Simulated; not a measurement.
**Stack of 1T-HfS2 under 1T-ZrS2, upper layer turned by 180° in a perpendicular field**

Aim: how the stack of 1T-HfS2 under 1T-ZrS2, upper layer turned by 180° screens a field along its normal, and what the field does to its bands. A positive field points along +c.

Calculated with an electronic-structure code; plane-wave DFT, PBE-D3(BJ), built-in PAW, in the first sound run; inputs show where later runs differ.

**1. The starting structure**

The cell holds 6 atoms: 4 S, 1 Hf and 1 Zr. Its edges and angles: a = 3.660 Å, b = 3.660 Å, c = 27.363 Å, α = 90.0°, β = 90.0°, γ = 120.0°. Regions: layer 1: 1T-HfS2, 3 atoms (2 S and 1 Hf); layer 2: 1T-ZrS2, 3 atoms (2 S and 1 Zr). Vacuum lies along c.

**2. Relaxation**

The starting cell is a guess, so the in-plane lattice and the atoms are relaxed first, with the slab cut off from its images along the normal. The program lengthens the vector along the normal by itself, so c and the volume that it reports differ from the typed ones.

Contents of input.yaml:

```yaml
crystal:
  lattice:
    - [3.66, 0.0, 0.0]
    - [-1.83, 3.1696529779, 0.0]
    - [0.0, 0.0, 27.3629633209]
  atoms:
    - { symbol: S, position: [0.6666666667, 0.3333333333, 0.3289117445] }
    - { symbol: Hf, position: [0.0, 0.0, 0.3876071269] }
    - { symbol: S, position: [0.3333333333, 0.6666666667, 0.4463025093] }
    - { symbol: S, position: [0.6666666667, 0.3333333333, 0.5559397574] }
    - { symbol: Zr, position: [0.3333333333, 0.6666666667, 0.6135140065] }
    - { symbol: S, position: [0.0, 0.0, 0.6710882555] }
  periodic: [true, true, false]
kpoints:
  mp_grid: { grid: [12, 12, 1] }
hamiltonian:
  xc: pbe
  dispersion: d3bj
scf:
  occupations: { method: fermi_dirac, width: 0.05 }
  convergence: { dr2_threshold: 1.0e-09 }
relax:
  f_tol: 0.004
  max_steps: 90
  cell: {}
output:
  write_potential: true
  write_density: true
  volumetric_format: npy
```

Command:

```
$ dft run input.yaml --threads 4 --pin off --max-ram 6144MiB --backend cpu --events-out ev --progress --plain --runs-dir out
```

Numbers of over 12 decimals in the logs are rounded to 6 here.

The log of the run:

```text
Warning: crystal.periodic: the lattice vector that does not repeat stood 0.000° off the slab's normal, 27.363 Å along it as the deck builds it. The run solves the slab on a vector along the normal, 42.526 Å long, with every atom where it was (on the deck's vector they left 18.00 Å outside them, and the widest stretch free of ions among them is 3.00 Å). A fractional position that the run reports is one of the run's ce [...]
Warning: relax.cell: scf.convergence.dr2_threshold = 1e-9 eV is looser than the 1.60032284476e-10 eV advised for a relaxation that steers and ends on the stress (1e-10 eV for each atom of the cell: 6, times the square of relax.cell.stress_2d_tol = 0.05 N/m over 19.4 Å (the atoms' height at the walk's start and 5 Å past either face), 2.582e-2 GPa, over a crystal's default 0.05). What an SCF threshold leaves in a stress goes as its square root, and in the free energy as the threshold itself, and one threshold admits the most on a small cell: [figures from the program's tests cut] Set scf.convergence.dr2_threshold to 1.60032284476e-10 eV or tighter. [rest of the remark cut]
crystal.periodic: the lattice vector that does not repeat stood 0.000° off the slab's normal, 27.363 Å along it as the deck builds it. The run solves the slab on a vector along the normal, 42.526 Å long, with every atom where it was (on the deck's vector they left 18.00 Å outside them, and the widest stretch free of ions among them is 3.00 Å). A fractional position that the run reports is one of the run's cell, which [...]
Engine: dft, aarch64-unknown-linux-gnu
Pseudopotentials: kind: paw
Pseudopotential: S, paw, valence charge 6, recommended cutoff 420 eV (normal), S.paw
Pseudopotential: Hf, paw, valence charge 26, recommended cutoff 420 eV (normal), Hf.paw
Pseudopotential: Zr, paw, valence charge 12, recommended cutoff 420 eV (normal), Zr.paw
Functional definition: PBE
  parameter kappa = 0.804
  parameter beta = 0.066725
  exchange = pbe_x(kappa = kappa, mu = beta*pi^2/3)
  correlation = pbe_c(beta = beta)
Crystal: 6 atoms, lattice volume = 493.340 Å³
Basis set: ecut = 420 eV, 9563 PW (Γ), exchange–correlation on 50×50×576 points (8 copies of the dense FFT grid, shifted against one another)
Bands: 38, of which v1, the nominal top of the filled ones, is band 31 counted from 1 (30 counted from 0)
Symmetry: 6 space group operations
Space group: P3m1 (ITA 156), of the structure as read, at distance tolerance 7.9e-5 Å
k-points: 19 of 144 (time reversal used)
Non-local potential: S, projectors of the file, l = 0: 2, l = 1: 2, l = 2: 2
Non-local potential: Hf, projectors of the file, l = 0: 3, l = 1: 2, l = 2: 2, l = 3: 3
Non-local potential: Zr, projectors of the file, l = 0: 3, l = 1: 2, l = 2: 2, l = 3: 2
PAW form: soft (Blöchl's): semilocal exchange-correlation on the pseudo side does not see the compensation charge
PAW one-centre angular grid: S, 110 points (default); XC on 64 Gauss nodes
PAW one-centre angular grid: Hf, 590 points (default); XC on 64 Gauss nodes
PAW one-centre angular grid: Zr, 590 points (default); XC on 64 Gauss nodes
Initial density: superposition of atomic densities (neutral atoms: chi_scale 0, normalization atom), corrected by the library's trained network
Initial wavefunctions: pseudopotential atomic-orbital guess
Functional: x = pbe(κ = 0.804, μ = 0.219515), c = pbe(β = 0.066725)
SCF iter   1: F=—  HF=-23524.008082 eV  |F-HF|=—  |Δ(HF+E_count)|=         —  Δρ=7.61e-4  dr2=1.44e-2  ethr=1.77e-3  ⟨swp⟩=10.4  Hψ=4273  notcnv=0  defer=3
preconditioner: auto → Resta (q_TF=auto, 1.931 Å⁻¹)  ε∞=2.3  [insulator: Δε(μ)=0.752 eV  Ē_g=9.816 eV  σ=0.050 eV  W_gap=1.00  n_scr=26 (ndim 8)  ℏωp=11.3 eV  f_vac=0.699  D(μ)=0.00/eV (n_scr^D=0)  ε∞_Penn≈2.3  vacuum switching on, ρ_ref=7.0e-3 e/Å³]
SCF iter   2: F=—  HF=-23524.008530 eV  |F-HF|=—  |Δ(HF+E_count)|=   4.48e-4  Δρ=6.73e-4  dr2=1.29e-2  ethr=2.33e-5  ⟨swp⟩=3.2  Hψ=1862  notcnv=0  defer=22
SCF iter   3: F=—  HF=-23524.007421 eV  |F-HF|=—  |Δ(HF+E_count)|=   1.11e-3  Δρ=3.11e-4  dr2=1.27e-3  ethr=2.08e-5  ⟨swp⟩=2.2  Hψ=979  notcnv=0  defer=22
SCF iter   4: F=—  HF=-23524.007824 eV  |F-HF|=—  |Δ(HF+E_count)|=   4.03e-4  Δρ=1.48e-4  dr2=2.12e-4  ethr=2.06e-6  ⟨swp⟩=3.0  Hψ=1228  notcnv=0  defer=22
SCF iter   5: F=—  HF=-23524.007999 eV  |F-HF|=—  |Δ(HF+E_count)|=   1.75e-4  Δρ=5.92e-5  dr2=2.21e-5  ethr=3.42e-7  ⟨swp⟩=3.2  Hψ=1357  notcnv=0  defer=22
SCF iter   6: F=—  HF=-23524.008045 eV  |F-HF|=—  |Δ(HF+E_count)|=   4.59e-5  Δρ=2.32e-5  dr2=1.36e-5  ethr=3.57e-8  ⟨swp⟩=3.0  Hψ=1494  notcnv=0  defer=22
SCF iter   7: F=—  HF=-23524.008045 eV  |F-HF|=—  |Δ(HF+E_count)|=   4.43e-7  Δρ=1.39e-5  dr2=3.36e-6  ethr=2.19e-8  ⟨swp⟩=2.8  Hψ=1136  notcnv=0  defer=22
SCF iter   8: F=—  HF=-23524.008213 eV  |F-HF|=—  |Δ(HF+E_count)|=   1.68e-4  Δρ=6.45e-6  dr2=2.87e-7  ethr=5.43e-9  ⟨swp⟩=2.7  Hψ=1267  notcnv=0  defer=22
SCF iter   9: F=—  HF=-23524.008213 eV  |F-HF|=—  |Δ(HF+E_count)|=   2.98e-7  Δρ=3.10e-6  dr2=6.13e-8  ethr=4.64e-10  ⟨swp⟩=3.1  Hψ=1435  notcnv=0  defer=22
SCF iter  10: F=—  HF=-23524.008213 eV  |F-HF|=—  |Δ(HF+E_count)|=   1.85e-7  Δρ=8.90e-7  dr2=3.79e-9  ethr=9.89e-11  ⟨swp⟩=3.1  Hψ=1301  notcnv=0  defer=23
SCF iter  11: F=-23524.008213 eV  HF=-23524.008213 eV  |F-HF|=7.79e-10  |Δ(HF+E_count)|=   1.36e-8  Δρ=4.77e-7  dr2=7.56e-10  ethr=1.61e-12  ⟨swp⟩=11.9  Hψ=5974  notcnv=0
SCF 1 converged in 11 iterations: F = -23524.008213 eV  dr2 = 7.56e-10
  greatest PAW one-centre occupation: 0.999 electrons in one spin orbital (limit 2), on the Hf atom at site 1 (counted from 0), in its partial waves of l = 0
relax step   1: F+E_penalty+E_count = -23524.00821304 eV  Δ(F+E_penalty+E_count) = +0.000e0 eV  max|allowed force component| = 1.812e0 eV/Å  Δτ_max = 0.0000 Å  P = -7.860 N/m  Ω = 493.340 Å³  fix = [c, alpha, beta]  reactions: c -0.000 N/m  (11 SCF iters, accepted)
Crystal: 6 atoms, lattice volume = 486.586 Å³
Basis set: ecut = 420 eV, 9371 PW (Γ), exchange–correlation on 50×50×576 points (8 copies of the dense FFT grid, shifted against one another)
Initial density: handed on by an earlier stage of this run
Initial wavefunctions: those handed on with the density
iter 1 solved again at ethr=7.49e-4 eV; its pass at ethr=3.10e-3 eV (dr2=4.64e-1 eV) is discarded
SCF iter   1: F=—  HF=-23524.586893 eV  |F-HF|=—  |Δ(HF+E_count)|=         —  Δρ=5.25e-3  dr2=5.27e-1  ethr=7.49e-4  ⟨swp⟩=2.5  Hψ=5272  notcnv=0  defer=1
[...]
SCF iter   6: F=—  HF=-23524.510308 eV  |F-HF|=—  |Δ(HF+E_count)|=   9.62e-5  Δρ=1.99e-4  dr2=3.27e-4  ethr=2.37e-6  ⟨swp⟩=2.9  Hψ=1415  notcnv=0  defer=8
SCF iter   7: F=—  HF=-23524.510317 eV  |F-HF|=—  |Δ(HF+E_count)|=   8.53e-6  Δρ=7.14e-5  dr2=3.01e-5  ethr=5.28e-7  ⟨swp⟩=3.0  Hψ=1394  notcnv=0  defer=8
SCF iter   8: F=—  HF=-23524.510303 eV  |F-HF|=—  |Δ(HF+E_count)|=   1.31e-5  Δρ=3.79e-5  dr2=7.95e-6  ethr=4.86e-8  ⟨swp⟩=3.0  Hψ=1590  notcnv=0  defer=8
SCF iter   9: F=—  HF=-23524.510299 eV  |F-HF|=—  |Δ(HF+E_count)|=   4.38e-6  Δρ=1.84e-5  dr2=2.13e-6  ethr=1.28e-8  ⟨swp⟩=3.5  Hψ=1459  notcnv=0  defer=8
SCF iter  10: F=—  HF=-23524.510460 eV  |F-HF|=—  |Δ(HF+E_count)|=   1.61e-4  Δρ=3.34e-6  dr2=5.96e-8  ethr=3.43e-9  ⟨swp⟩=2.3  Hψ=1348  notcnv=0  defer=8
SCF iter  11: F=—  HF=-23524.510460 eV  |F-HF|=—  |Δ(HF+E_count)|=   1.74e-8  Δρ=1.06e-6  dr2=1.42e-8  ethr=9.61e-11  ⟨swp⟩=3.4  Hψ=1756  notcnv=0  defer=10
SCF iter  12: F=—  HF=-23524.510460 eV  |F-HF|=—  |Δ(HF+E_count)|=   7.73e-9  Δρ=9.43e-7  dr2=2.62e-8  ethr=2.30e-11  ⟨swp⟩=3.1  Hψ=1640  notcnv=0  defer=11
SCF iter  13: F=-23524.510460 eV  HF=-23524.510460 eV  |F-HF|=2.11e-10  |Δ(HF+E_count)|=   2.77e-9  Δρ=1.96e-7  dr2=3.23e-10  ethr=1.61e-12  ⟨swp⟩=10.3  Hψ=6564  notcnv=0
SCF 3 converged in 13 iterations: F = -23524.510460 eV  dr2 = 3.23e-10
relax step   3: F+E_penalty+E_count = -23524.51045991 eV  Δ(F+E_penalty+E_count) = -4.092e-2 eV  max|allowed force component| = 4.376e-2 eV/Å  Δτ_max = 0.1929 Å  P = -0.281 N/m  Ω = 485.370 Å³  energy of the carried Pulay correction = +2.324e-4 eV  fix = [c, alpha, beta]  reactions: c -0.000 N/m  (13 SCF iters, accepted)
[...]
relax step   4: F+E_penalty+E_count = -23524.51071901 eV  Δ(F+E_penalty+E_count) = -2.591e-4 eV  max|allowed force component| = 1.468e-2 eV/Å  Δτ_max = 0.0229 Å  P = +0.038 N/m  Ω = 484.866 Å³  energy of the carried Pulay correction = +2.472e-4 eV  fix = [c, alpha, beta]  reactions: c +0.000 N/m  (10 SCF iters, accepted)
[...]
relax step   5: F+E_penalty+E_count = -23524.51083921 eV  Δ(F+E_penalty+E_count) = -1.202e-4 eV  max|allowed force component| = 2.569e-3 eV/Å  Δτ_max = 0.0100 Å  P = +0.029 N/m  Ω = 484.775 Å³  energy of the carried Pulay correction = +2.499e-4 eV  fix = [c, alpha, beta]  reactions: c +0.000 N/m  (9 SCF iters, accepted)
Initial wavefunctions: pseudopotential atomic-orbital guess (no wavefunctions were taken with the density)
iter 1 solved again at ethr=6.10e-8 eV; its pass at ethr=3.10e-3 eV (dr2=3.78e-5 eV) is discarded
SCF iter   1: F=—  HF=-23524.510420 eV  |F-HF|=—  |Δ(HF+E_count)|=         —  Δρ=8.42e-6  dr2=4.75e-8  ethr=6.10e-8  ⟨swp⟩=6.6  Hψ=8627  notcnv=0
preconditioner: auto → Resta (q_TF=auto, 1.937 Å⁻¹)  ε∞=2.3  [insulator: Δε(μ)=0.996 eV  Ē_g=10.005 eV  σ=0.050 eV  W_gap=1.00  n_scr=26 (ndim 8)  ℏωp=11.4 eV  f_vac=0.713  D(μ)=0.00/eV (n_scr^D=0)  ε∞_Penn≈2.3  vacuum switching on, ρ_ref=7.3e-3 e/Å³]
SCF iter   2: F=—  HF=-23524.510558 eV  |F-HF|=—  |Δ(HF+E_count)|=   1.38e-4  Δρ=5.06e-6  dr2=4.40e-8  ethr=7.66e-11  ⟨swp⟩=4.5  Hψ=2403  notcnv=0
SCF iter   3: F=—  HF=-23524.510558 eV  |F-HF|=—  |Δ(HF+E_count)|=   7.40e-9  Δρ=2.70e-6  dr2=9.48e-9  ethr=7.10e-11  ⟨swp⟩=2.1  Hψ=1311  notcnv=0
SCF iter   4: F=—  HF=-23524.510558 eV  |F-HF|=—  |Δ(HF+E_count)|=   1.04e-8  Δρ=1.17e-6  dr2=1.07e-8  ethr=1.53e-11  ⟨swp⟩=3.4  Hψ=1617  notcnv=0
SCF iter   5: F=-23524.510558 eV  HF=-23524.510558 eV  |F-HF|=6.84e-10  |Δ(HF+E_count)|=  5.75e-10  Δρ=3.92e-7  dr2=9.87e-10  ethr=1.61e-12  ⟨swp⟩=14.9  Hψ=6996  notcnv=0
SCF 6 converged in 5 iterations: F = -23524.510558 eV  dr2 = 9.87e-10
relax step   6: F+E_penalty+E_count = -23524.51055847 eV  Δ(F+E_penalty+E_count) = +2.807e-4 eV  max|allowed force component| = 2.572e-3 eV/Å  Δτ_max = 0.0000 Å  P = +0.031 N/m  Ω = 484.775 Å³  fix = [c, alpha, beta]  reactions: c +0.000 N/m  stress off target by 3.08e-2 N/m on what of the cell is left free  SCF on the basis re-selected at this cell (its energy is not comparable with the rows above)  (5 SCF iters)
basis re-selected at this cell: Δ(F+E_penalty+E_count) = +2.807e-4 eV, ΔP = +0.002 N/m vs the last step (what re-selecting the basis moved, of the pressure what is left beyond the Pulay correction that the steps carried, after the strain that the cell walked since its last selection, with what the two solves' SCF thresholds leave and, on support functions, any second-order correction that the steps lacked; it is no m [...]
WARN: The output density's exchange-correlation potential varies sharply where the density is thin. Do not read a vacuum level from v_tot or v_xc, or from such a field of the output density. On a cell that repeats whose density bears no net charge and no dipole along the vacuum's axis use v_es (v_loc + v_h of the components); under efield.dipole_correction with no amplitude use v_es + v_field, which holds any externa [...]
SCF converged after 5 iterations
Free energy (F): -23524.510558 eV
Harris-Foulkes:  -23524.510558 eV  (|F-HF|=6.84e-10)
Internal energy: -23524.510556 eV  (E = F + TS)
E sigma→0 (E₀):  -23524.510557 eV
Entropy (-TS):   -0.000003 eV (-0.000 meV/atom)
Fermi energy:    -5.867872 eV
--- Per-component energies (eV) ---
  E_band       = -1275.781784
  E_kinetic    = 1181.642203
  E_local      = -228361.433546  (includes V_loc(G=0)·N_el)
  E_nonlocal   = -1052.216125
  E_hartree    = 113219.106383
  E_xc         = -851.147625
  E_vxc        = -807.971289  (∫ρ·V_xc dr)
  E_paw        = -12281.250980  (= ΣΔE_a)
  E_vpaw       = 1325.985954  (= ΣTr[D̂ρ^β])
  E_aug_tail   = 0.000028  (compensation charges beyond the density's cutoff)
  E_ewald      = 104622.518869
  E_disp       = -1.729762  (pairwise vdW)
  E_smearing   = -0.000003  (= −TS)
  E_closure    = -0.000000  (closes the sum)
  Σ components = -23524.510558   (vs F -23524.510558, Δ=0.00e0)
--- Forces (eV/Å), atoms counted from 1 ---
  atom   1  S      0.00000000     0.00000000     0.00103415
  atom   2  Hf    -0.00000000    -0.00000000    -0.00257420
  atom   3  S      0.00000000    -0.00000000    -0.00063989
  atom   4  S      0.00000000    -0.00000000    -0.00118447
  atom   5  Zr     0.00000000    -0.00000000     0.00255102
  atom   6  S      0.00000000     0.00000000     0.00080051
  max |Σ_I F_I| component: 1.29e-5 eV/Å
--- 2D stress c σ (N/m, compression-positive) ---
        0.030819       0.000000       0.000000
       -0.000000       0.030819       0.000000
        0.000000       0.000000       0.000000
  P = ½ c Tr σ = 0.0308 N/m
--- Band table (eV; the first three rows and the last of 19) ---
  k-point 0: bands = [... 27 lower, -6.4328, -6.4328, -6.3492, -6.3492, -4.7105, -4.7105, -4.3031, -4.3031, ... 3 higher]
  k-point 1: bands = [... 27 lower, -6.8403, -6.6429, -6.6236, -6.5475, -4.6447, -4.4568, -4.2768, -4.0509, ... 3 higher]
  k-point 2: bands = [... 27 lower, -7.0723, -7.0238, -6.9195, -6.5754, -4.7259, -4.4339, -3.9645, -3.5318, ... 3 higher]
  k-point 18: bands = [... 27 lower, -8.2860, -8.1587, -8.1565, -7.7890, -3.9144, -3.5760, -3.2615, -3.2228, ... 3 higher]
  the weakly bound empty levels are not read free of the cell's end (no_gap_told)
--- Relaxed structure (5 steps of the walk, 5 accepted, 1 SCFs on fresh bases) ---
  F+E_penalty+E_count = -23524.51055847 eV   max|allowed force component| = 2.572e-3 eV/Å   (the final SCF, on the basis selected at the relaxed cell)
  cell:  # Å, volume = 484.7751 Å³
    - [3.628089, -1.1809458876455235e-18, 0]
    - [-1.814044, 3.142017, 0]
    - [0, 0, 42.525927]
  atoms:
    - { symbol: S, position: [0.666667, 0.333333, 0.219279] }
    - { symbol: Hf, position: [7.660362853267993e-18, 0, 0.253393] }
    - { symbol: S, position: [0.333333, 0.666667, 0.287416] }
    - { symbol: S, position: [0.666667, 0.333333, 0.356354] }
    - { symbol: Zr, position: [0.333333, 0.666667, 0.390770] }
    - { symbol: S, position: [-1.2531296299483824e-17, 0, 0.425278] }
```

It took 71 s on 4 threads of Arm Neoverse V1, shared host; peak memory 0.96 GiB.

Relaxation path:

```csv
step,energy less that of the first step (eV),largest force component (eV/Å),volume (Å³)
1,0.0000,1.8118,493.34
2,-0.4613,0.4768,486.59
3,-0.5022,0.0438,485.37
4,-0.5025,0.0147,484.87
5,-0.5026,0.0026,484.78
6*,-0.5023,0.0026,484.78
```

Relaxation steps marked * repeat the geometry before them on a plane-wave basis chosen anew for their cell, so energy and pressure can jump there.

Forces are held to the 6 operations that the run works with; a distortion that breaks them can't arise in this run.

```csv
cell as run,before,after,change
a (Å),3.660,3.628,-0.9 %
b (Å),3.660,3.628,-0.9 %
```

The atoms that moved most (Å, along periodic axes as changes of fractional coordinates times the final cell, across vacuum about the mean position):

```csv
atom,dx,dy,dz,length
S1,0.000,0.000,0.325,0.325
S6,0.000,0.000,-0.278,0.278
Zr5,0.000,0.000,-0.170,0.170
Hf2,0.000,0.000,0.170,0.170
S4,0.000,0.000,-0.058,0.058
S3,0.000,0.000,0.010,0.010
```

The relaxed structure:

```xyz
6
Lattice="3.6281 0.0000 0.0000 -1.8140 3.1420 0.0000 0.0000 0.0000 42.5259" Properties=species:S:1:pos:R:3
S     1.8140    1.0473    9.3250
Hf    0.0000    0.0000   10.7758
S     0.0000    2.0947   12.2226
S     1.8140    1.0473   15.1543
Zr    0.0000    2.0947   16.6178
S     0.0000    0.0000   18.0853
```

The lattice constant a goes from 3.660 to 3.628 Å.

[end of part 1 of 3]

[Logs are printed without paths, hosts, clocks, repeated set-up lines and the standing remarks that a program may print on its own settings, such as how far it seeks lower states.]

[Hosts, paths, dates, database ids (printed as entryN), source tags and the programs' standing remarks are cut or masked in the printed files.]

[Maps of the electrostatic potential energy from the program leave out the sawtooth potential of an applied field or a dipole correction, so their vacuum need not be flat; planar profiles and work functions include it.]
